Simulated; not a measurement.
## Quasiparticle gap of Te3As2 (quintuple layer)

Wanted: the gap of Te3As2 (quintuple layer) with a many-body correction, and the time that it takes.

Main program and level: unnamed code; PBE, then G0W0 on it, plane waves, PAW.

### 1. The starting structure

The cell holds 5 atoms: 3 Te and 2 As. Cell: a = 4.068 Å, b = 4.068 Å, c = 37.100 Å, α = 90.0°, β = 90.0°, γ = 120.0°. Vacuum lies along c.

The structure was relaxed with PBE. The runs that relaxed it are not among those shown. Spin-orbit coupling is left out unless a step names it. The Coulomb interaction is cut off across the vacuum.

### 2. Bands along the symmetry lines

Levels along a band path and on the mesh show where this functional puts the band edges.

This step: DFT, PBE, plane waves, PAW; PAW set soft_1.

input.yaml reads:

```yaml
crystal:
  lattice:
    - [4.0679918065, 0.0, 0.0]
    - [-2.0339959032, 3.5229842468, 0.0]
    - [0.0, 0.0, 37.1]
  atoms:
    - { symbol: Te, position: [0.0, 0.0, 0.5] }
    - { symbol: As, position: [0.3333333333, 0.6666666667, 0.5501909022] }
    - { symbol: As, position: [0.6666666667, 0.3333333333, 0.4498090978] }
    - { symbol: Te, position: [0.6666666667, 0.3333333333, 0.5934760859] }
    - { symbol: Te, position: [0.3333333333, 0.6666666667, 0.4065239141] }
  periodic: [true, true, false]
kpoints:
  mp_grid: { grid: [6, 6, 1] }
  band_path:
    path:
      - [0, 0, 0]
      - [0.5, 0, 0]
      - [0.3333333333333, 0.3333333333333, 0]
      - [0, 0, 0]
    npoints: 10
hamiltonian:
  xc: pbe
  pseudopotentials: { kind: paw, paw: { folder: soft_1 } }
scf:
  occupations: { method: fermi_dirac, width: 0.02 }
  n_extra_bands: 5
output:
  eigenvalues: true
  write_density: true
  write_potential: true
  elf: true
  volumetric_format: npy
```

On the command line:

```sh
> dft run input.yaml --threads 4 --pin off --max-ram 17510MiB --backend cpu --events-out ev --progress --plain --runs-dir out
```

Numbers of over 12 decimals in the logs are rounded to 6 here.

Log:

```text
scf.n_extra_bands = 5 over 39 filled bands (N_el = 78.0): the run solves 44 bands
Engine: dft, aarch64-unknown-linux-gnu
Pseudopotentials: kind: paw
Pseudopotential: Te, paw, valence charge 16, recommended cutoff 420 eV (normal), soft_1/Te.paw
Pseudopotential: As, paw, valence charge 15, recommended cutoff 420 eV (normal), soft_1/As.paw
Functional definition: PBE
  parameter kappa = 0.804
  parameter beta = 0.066725
  exchange = pbe_x(kappa = kappa, mu = beta*pi^2/3)
  correlation = pbe_c(beta = beta)
Crystal: 5 atoms, lattice volume = 531.698 Å³
Basis set: ecut = 420 eV, 10407 PW (Γ)
Bands: 44, of which v1, the nominal top of the filled ones, is band 39 counted from 1 (38 counted from 0)
Symmetry: 12 space group operations
Space group: P-3m1 (ITA 164), of the structure as read, at distance tolerance 8.1e-5 Å
k-points: 7 of 36
Non-local potential: Te, projectors of the file, l = 0: 2, l = 1: 2, l = 2: 2, l = 3: 1
Non-local potential: As, projectors of the file, l = 0: 2, l = 1: 2, l = 2: 3, l = 3: 1
PAW form: soft (Blöchl's): semilocal exchange-correlation on the pseudo side does not see the compensation charge
PAW one-centre angular grid: Te, 590 points (default); XC on 64 Gauss nodes
PAW one-centre angular grid: As, 590 points (default); XC on 64 Gauss nodes
Initial density: superposition of atomic densities (neutral atoms: chi_scale 0, normalization atom)
Initial wavefunctions: pseudopotential atomic-orbital guess
Functional: x = pbe(κ = 0.804, μ = 0.219515), c = pbe(β = 0.066725)
iter 1 solved again at ethr=5.21e-4 eV; its pass at ethr=3.10e-3 eV (dr2=4.07e-1 eV) is discarded
SCF iter   1: F=—  HF=-30652.456487 eV  |F-HF|=—  |Δ(HF+E_count)|=         —  Δρ=7.77e-3  dr2=4.12e-1  ethr=5.21e-4  ⟨swp⟩=2.0  Hψ=2151  notcnv=0
preconditioner: auto → Resta (q_TF=auto, 1.981 Å⁻¹)  ε∞=2.2  [insulator: Δε(μ)=0.883 eV  Ē_g=7.665 eV  σ=0.020 eV  W_gap=1.00  n_scr=88 (ndim 8)  ℏωp=8.5 eV  f_vac=0.707  D(μ)=0.00/eV (n_scr^D=0)  ε∞_Penn≈2.2  vacuum switching on, ρ_ref=4.3e-3 e/Å³]
SCF iter   2: F=—  HF=-30652.444869 eV  |F-HF|=—  |Δ(HF+E_count)|=   1.16e-2  Δρ=4.33e-3  dr2=2.87e-1  ethr=5.21e-4  ⟨swp⟩=4.0  Hψ=465  notcnv=0
SCF iter   3: F=—  HF=-30652.456258 eV  |F-HF|=—  |Δ(HF+E_count)|=   1.14e-2  Δρ=3.25e-3  dr2=3.62e-1  ethr=3.68e-4  ⟨swp⟩=4.0  Hψ=523  notcnv=0
SCF iter   4: F=—  HF=-30652.426959 eV  |F-HF|=—  |Δ(HF+E_count)|=   2.93e-2  Δρ=9.53e-4  dr2=4.93e-3  ethr=3.68e-4  ⟨swp⟩=3.3  Hψ=461  notcnv=0  defer=6
SCF iter   5: F=—  HF=-30652.427396 eV  |F-HF|=—  |Δ(HF+E_count)|=   4.37e-4  Δρ=2.02e-4  dr2=2.10e-4  ethr=6.32e-6  ⟨swp⟩=2.9  Hψ=465  notcnv=0  defer=6
SCF iter   6: F=—  HF=-30652.427473 eV  |F-HF|=—  |Δ(HF+E_count)|=   7.69e-5  Δρ=5.22e-5  dr2=1.24e-5  ethr=2.69e-7  ⟨swp⟩=3.7  Hψ=605  notcnv=0  defer=6
SCF iter   7: F=—  HF=-30652.427451 eV  |F-HF|=—  |Δ(HF+E_count)|=   2.12e-5  Δρ=1.42e-5  dr2=1.03e-6  ethr=1.58e-8  ⟨swp⟩=3.0  Hψ=666  notcnv=0  defer=6
SCF iter   8: F=-30652.427453 eV  HF=-30652.427453 eV  |F-HF|=4.14e-8  |Δ(HF+E_count)|=   1.32e-6  Δρ=3.39e-6  dr2=6.26e-8  ethr=1.28e-10  ⟨swp⟩=9.7  Hψ=1316  notcnv=0
SCF 1 converged in 8 iterations: F = -30652.427453 eV  dr2 = 6.26e-8
  greatest PAW one-centre occupation: 0.999 electrons in one spin orbital (limit 2), on the As atom at site 2 (counted from 0), in its partial waves of l = 2
NSCF: frozen V_eff on 31 k-points
WARN: The output density's exchange-correlation potential varies sharply where the density is thin. Do not read a vacuum level from v_tot or v_xc, or from such a field of the output density. On a cell that repeats whose density bears no net charge and no dipole along the vacuum's axis use v_es (v_loc + v_h of the components); under efield.dipole_correction with no amplitude use v_es + v_field, which holds any externa [...]
SCF converged after 8 iterations
Free energy (F): -30652.427453 eV
Harris-Foulkes:  -30652.427453 eV  (|F-HF|=4.14e-8)
Internal energy: -30652.427453 eV  (E = F + TS)
E sigma→0 (E₀):  -30652.427453 eV
Fermi energy:    -4.561750 eV
--- Per-component energies (eV) ---
  E_band       = -2350.977931
  E_kinetic    = 704.757602
  E_local      = -252293.746675  (includes V_loc(G=0)·N_el)
  E_nonlocal   = -588.991443
  E_hartree    = 125843.275477
  E_xc         = -505.655695
  E_vxc        = -449.648086  (∫ρ·V_xc dr)
  E_paw        = -18038.788520  (= ΣΔE_a)
  E_vpaw       = -1409.883062  (= ΣTr[D̂ρ^β])
  E_aug_tail   = 0.000256  (compensation charges beyond the density's cutoff)
  E_ewald      = 114226.721545
  E_smearing   = -0.000000  (= −TS)
  E_closure    = 0.000000  (closes the sum)
  Σ components = -30652.427453   (vs F -30652.427453, Δ=0.00e0)
--- Band table (eV; the first three rows and the last of 7) ---
  k-point 0: bands = [... 35 lower, -6.1273, -5.6531, -5.3035, -5.3035, -4.1545, -3.8460, -3.8460, -2.6363, ... 1 higher]
  k-point 1: bands = [... 35 lower, -6.6905, -5.5354, -5.1784, -5.0048, -3.8454, -3.4973, -3.3455, -2.2835, ... 1 higher]
  k-point 2: bands = [... 35 lower, -7.1146, -6.1664, -5.6087, -5.4288, -3.6901, -3.1676, -3.0231, -1.7435, ... 1 higher]
  k-point 6: bands = [... 35 lower, -7.9119, -6.4029, -5.5028, -5.5028, -3.4061, -2.7860, -2.7860, -1.4020, ... 1 higher]
```

Elapsed: 6.7 s, on 4 threads of Arm Neoverse V2, shared host; peak memory 0.96 GiB; 26 s of CPU time.

This step gave:

| Property | Result |
| --- | --- |
| filled bands | 39 |
| gap | 0.6528 eV |
| valence top at | k = (0.100, 0.100, 0.000) |
| conduction bottom at | k = (0.100, 0.000, 0.000) |
| least direct gap | 0.7360 eV |
| cell height | 37.1 Å |
| thickness between outer atoms | 6.936 Å |
| ionisation potential (top face) | 4.901 eV |
| electron affinity (top face) | 4.248 eV |

Over mesh and path the gap is 0.653 eV, from k = (0.100, 0.100, 0.000) to k = (0.100, 0.000, 0.000). The least direct gap found is 0.736 eV, at k = (0.100, 0.000, 0.000). On the 6×6×1 mesh alone the same run gives 0.850 eV, so that mesh misses an edge of PBE: 0.850 − 0.653 = +0.197 eV. The program's warnings for this run: xc potential rough in thin density.

The electronic bands at the labelled points (eV, zero at the top of the highest nominally filled band):

```tsv
point	band 36	band 37	band 38	band 39	band 40	band 41	band 42	band 43
Γ	-1.23	-0.75	-0.40	-0.40	0.75	1.06	1.06	2.26
halfway	-1.86	-1.22	-0.37	-0.21	1.11	1.62	1.98	2.86
M	-2.33	-1.48	-0.94	-0.69	0.89	1.77	1.98	3.18
halfway	-2.76	-1.27	-0.87	-0.52	1.32	1.76	2.11	3.25
K	-3.01	-1.50	-0.60	-0.60	1.50	2.12	2.12	3.50
halfway	-2.00	-0.87	-0.54	-0.27	1.22	1.63	2.07	2.80
Γ	-1.23	-0.75	-0.40	-0.40	0.75	1.06	1.06	2.26
```

Valence density in the ca plane at fractional y = 0.333, with atoms of As and Te within 0.2 Å of it. It is the smooth field of the valence electrons, not physical close to the nuclei.

Values in units of 1e0 e/Å³, 6 rows by 16 columns, each cell a mean:
```
0.0 0.0 0.0 0.0 0.0 0.0 0.1 0.2 0.5 0.5 0.2 0.1 0.1 0.4 1.0 0.2
0.0 0.0 0.0 0.0 0.0 0.0 0.0 0.1 7.4 9.2 0.1 0.0 0.1 1.6 9.5 0.6
0.0 0.0 0.0 0.0 0.0 0.0 0.0 0.1 4.1 5.0 0.1 0.0 0.1 1.1 6.3 0.5
0.0 0.0 0.0 0.0 0.0 0.0 0.1 0.2 0.3 0.3 0.2 0.1 0.1 0.3 0.5 0.1
0.0 0.0 0.0 0.0 0.0 0.0 0.1 0.3 0.1 0.1 0.3 0.3 0.2 0.2 0.1 0.0
0.0 0.0 0.0 0.0 0.0 0.0 0.1 0.3 0.2 0.1 0.2 0.2 0.2 0.2 0.1 0.0
```
Columns run along c (16.0 Å, from fractional 0.21 to 0.64 of the cell), rows up along a (4.1 Å). Atoms in or near the plane, at fractional coordinates: As at (0.45, 0.67), Te at (0.59, 0.67).

ELF in the ca plane at fractional y = 0.333, with atoms of As and Te within 0.2 Å of it. It is the smooth field of the valence electrons, not physical close to the nuclei.

Ten even steps from '0' (0.00) to '9' (0.81), each cell a mean:
```
00000000000000012455556666544554222357667887
00000000000000000122346777763221101466435799
00000000000000000001246523774100001564101589
00000000000000000000146312674100002553000489
00000000000000000001246534773100001464212589
00000000000000001123346777753222111466545799
00000000000000013456655666544554322356777886
00000000000000135787775432246776444444555542
00000000000000246887776311257777655543211100
00000000000000246887776311257777655543221110
00000000000000125777765433346776444445566653
```
Columns run along c (16.0 Å, from fractional 0.21 to 0.64 of the cell), rows up along a (4.1 Å). Atoms in or near the plane, at fractional coordinates: As at (0.45, 0.67), Te at (0.59, 0.67).

### 3. G0W0 on the 6×6×1 mesh

G0W0 replaces the xc potential by a self-energy built once from the orbitals of the start. Levels are corrected in the window of bands that the input names, at points of the mesh.

This step: G0W0 on PBE, plane waves, PAW; PAW set soft_1.

input.yaml, the sections that differ from step 2:

```yaml
kpoints:
  mp_grid: { grid: [6, 6, 1] }
scf:
  occupations: { method: fixed }
  convergence: { dr2_threshold: 1.0e-10 }
gw:
  n_empty_bands: 632
  ecut_chi: 65.0
  qp_bands: [v2, c2]
  qp_kpoints: band_edges
  screening: { model: contour_deformation }
# crystal, hamiltonian: as in step 2
# output: removed
```

Log:

```text
[...]
Crystal: 5 atoms, lattice volume = 531.698 Å³
Basis set: ecut = 420 eV, 10407 PW (Γ)
Bands: 47, of which v1, the nominal top of the filled ones, is band 39 counted from 1 (38 counted from 0)
Symmetry: 12 space group operations
[...]
k-points: 7 of 36
[...]
SCF iter  12: F=-30652.427453 eV  HF=-30652.427453 eV  |F-HF|=1.93e-10  |Δ(HF+E_count)|=  2.55e-11  Δρ=3.73e-8  dr2=4.11e-11  ethr=1.00e-12  ⟨swp⟩=21.4  Hψ=1908  notcnv=0
SCF 1 converged in 12 iterations: F = -30652.427453 eV  dr2 = 4.11e-11
[...]
NSCF: frozen V_eff on 7 k-points
G₀W₀ screening: q 1/7
[... further progress lines ...]
SCF converged after 12 iterations
Free energy (F): -30652.427453 eV
[...]
Internal energy: -30652.427453 eV  (E = F + TS)
E sigma→0 (E₀):  -30652.427453 eV
Fermi energy:    -5.004499 eV
[...]
--- Band table (eV; the first three rows and the last of 7) ---
  k-point 0: bands = [... 35 lower, -6.1270, -5.6527, -5.3032, -5.3032, -4.1542, -3.8457, -3.8457, -2.6360, ... 4 higher]
  k-point 1: bands = [... 35 lower, -6.6902, -5.5351, -5.1781, -5.0045, -3.8451, -3.4970, -3.3452, -2.2832, ... 4 higher]
  k-point 2: bands = [... 35 lower, -7.1143, -6.1661, -5.6084, -5.4285, -3.6898, -3.1673, -3.0228, -1.7432, ... 4 higher]
  k-point 6: bands = [... 35 lower, -7.9116, -6.4026, -5.5025, -5.5025, -3.4058, -2.7857, -2.7857, -1.4017, ... 4 higher]
--- G₀W₀: contour deformation, 7 samples at zero and on the imaginary axis and 1 off it, 36 q-points, 632 empty bands' worth ---
  eigenvalues of the whole cell's RPA ε∞ on this k-mesh (on a slab, of 1 + 4πα/V) = 1.2517, 13.4841, 13.4841; static W/v taken at q = 0 is 0.234568
  gw.qp_kpoints: band_edges: 7 of 7 stored k-points solved, in 1 pass; an edge of the gap read off the rows below is read off those points alone
    ik  band        ε_KS         Σx   Σc(E_QP)       V_xc       Z   E_QP_lin       E_QP  E_QP is
     0    38     -5.3032   -15.0392     0.9241   -13.9833  0.7035    -5.4356    -5.4350  root
     0    39     -5.3032   -15.0392     0.9241   -13.9833  0.7035    -5.4356    -5.4350  root
     0    40     -4.1542   -10.5699    -3.0779   -13.8902  0.7201    -3.9098    -3.9118  root
     0    41     -3.8457   -11.1757    -2.4981   -13.8234  0.7034    -3.6954    -3.6961  root
     1    38     -5.1781   -15.2323     0.9551   -14.1577  0.7038    -5.2981    -5.2976  root
     1    39     -5.0045   -14.8057     0.6223   -14.1245  0.7058    -5.0636    -5.0634  root
     1    40     -3.8451   -10.6403    -2.9215   -13.7646  0.7126    -3.6408    -3.6422  root
     1    41     -3.4970   -11.1648    -2.7047   -14.0396  0.6997    -3.3258    -3.3268  root
     2    38     -5.6084   -13.9929     0.6502   -13.2567  0.6979    -5.6947    -5.6944  root
     2    39     -5.4285   -15.1169     1.1038   -13.8757  0.6991    -5.5666    -5.5659  root
     2    40     -3.6898   -10.1014    -3.0627   -13.3382  0.7115    -3.5145    -3.5156  root
     2    41     -3.1673   -10.9150    -2.9509   -14.0429  0.6934    -2.9890    -2.9903  root
     3    38     -5.8365   -14.4940     1.1146   -13.2274  0.6896    -5.9895    -5.9884  root
     3    39     -5.5939   -15.0748     1.1943   -13.7330  0.6957    -5.7423    -5.7414  root
     3    40     -4.0125    -9.7357    -2.9195   -12.7847  0.7130    -3.8826    -3.8832  root
     3    41     -3.1330   -10.7297    -3.0065   -13.9072  0.6935    -2.9607    -2.9621  root
     4    38     -5.4444   -14.3110     0.6993   -13.5294  0.6998    -5.5270    -5.5267  root
     4    39     -5.1674   -14.8147     0.6743   -14.0609  0.7043    -5.2471    -5.2469  root
     4    40     -3.6802   -10.7397    -2.7752   -13.6891  0.7089    -3.5049    -3.5059  root
     4    41     -3.2683   -10.1488    -3.0789   -13.3847  0.6990    -3.1102    -3.1112  root
     5    38     -5.6862   -14.8073     1.1839   -13.4783  0.6923    -5.8323    -5.8314  root
     5    39     -5.3152   -14.7257     0.7908   -13.8474  0.7016    -5.4030    -5.4027  root
     5    40     -3.7556    -9.9417    -2.8491   -12.9164  0.7096    -3.6294    -3.6299  root
     5    41     -2.9545   -10.2294    -3.2522   -13.6571  0.6901    -2.7776    -2.7789  root
     6    38     -5.5025   -14.6717     1.0127   -13.5402  0.6971    -5.6219    -5.6213  root
     6    39     -5.5025   -14.6717     1.0127   -13.5402  0.6971    -5.6219    -5.6213  root
     6    40     -3.4058    -9.6482    -3.1483   -12.9499  0.7051    -3.2515    -3.2524  root
     6    41     -2.7857   -10.2681    -3.3332   -13.7840  0.6857    -2.6012    -2.6030  root
```

Run time: 8.7 min. Hardware: 4 threads; peak memory 5.5 GiB; 34 min of CPU time.

Numbers from this step:

```yaml
bands_summed: 671
plane_waves_in_the_screening_matrix: 655
q_points_in_the_mesh: 36
g0w0_gap_over_the_corrected_points: 1.152 eV
k_of_the_valence_top: 0, 0.1667, 0
k_of_the_conduction_bottom: 0, 0, 0
starting_gap_on_the_mesh: 0.8503 eV
z_at_the_valence_top: 0.7058
z_at_the_conduction_bottom: 0.7201
least_direct_g0w0_gap_over_the_corrected_points: 1.421 eV
```

Over all 7 irreducible mesh points the G0W0 gap is 1.152 eV, from k = (0.000, 0.167, 0.000) to k = Γ. The PBE gap of this run on the mesh is 0.850 eV. The two states that bound the G0W0 gap lie that far apart at the start, so the correction of the gap is 1.152 − 0.850 = +0.302 eV.

Labels follow the order of the start: v1 is the top filled band, c1 the lowest empty one; levels that stay degenerate share a row, the window can cut a multiplet, doubted levels are not marked in this list, bands outside the window were not corrected, and the list may be a part of the corrected levels. The levels before and after the correction (eV, zero at the valence-band top of each column):

```tsv
	conduction bottom	valence top
Kohn-Sham	0.85	0.00
G0W0	1.15	0.00
```

```tsv
	level	occupation	energy (eV)
Kohn-Sham	Γ v2-v1	2	-0.299
Kohn-Sham	Γ c1	0	0.850
Kohn-Sham	Γ c2	0	1.159
Kohn-Sham	(0 0.167 0) v2	2	-0.174
Kohn-Sham	(0 0.167 0) v1	2	0.000
Kohn-Sham	(0 0.167 0) c1	0	1.159
Kohn-Sham	(0 0.167 0) c2	0	1.507
G0W0	Γ v2-v1	2	-0.372
G0W0	Γ c1	0	1.152
G0W0	Γ c2	0	1.367
G0W0	(0 0.167 0) v2	2	-0.234
G0W0	(0 0.167 0) v1	2	0.000
G0W0	(0 0.167 0) c1	0	1.421
G0W0	(0 0.167 0) c2	0	1.737
```

The parts of the quasiparticle energy for the two states that bound the G0W0 gap, in eV on the run's own scale (QP = start + Σx + Σc − Vxc, with Σc at the quasiparticle energy):

```tsv
edge	k	band	start	Σx	Σc	Vxc	Z	QP
valence top	(0.000, 0.167, 0.000)	39	−5.005	−14.806	0.622	−14.124	0.706	−5.063
conduction bottom	Γ	40	−4.154	−10.570	−3.078	−13.890	0.720	−3.912
```

[end of part 1 of 2]

[Paths, hosts, dates, memory and timing lines, banners, echoed tables and standing remarks are left out of the program output.]

[Logs are printed without paths, hosts, clocks, repeated set-up lines and the standing remarks that a program may print on its own settings, such as how far it seeks lower states.]

[Runs of the session that timed out or met a known fault of the program may be left out.]

[Cells called generated may have been cut or substituted from an entry of the Crystallography Open Database or the Materials Project.]

[Hosts, paths, dates, database ids (printed as entryN), source tags and the programs' standing remarks are cut or masked in the printed files.]
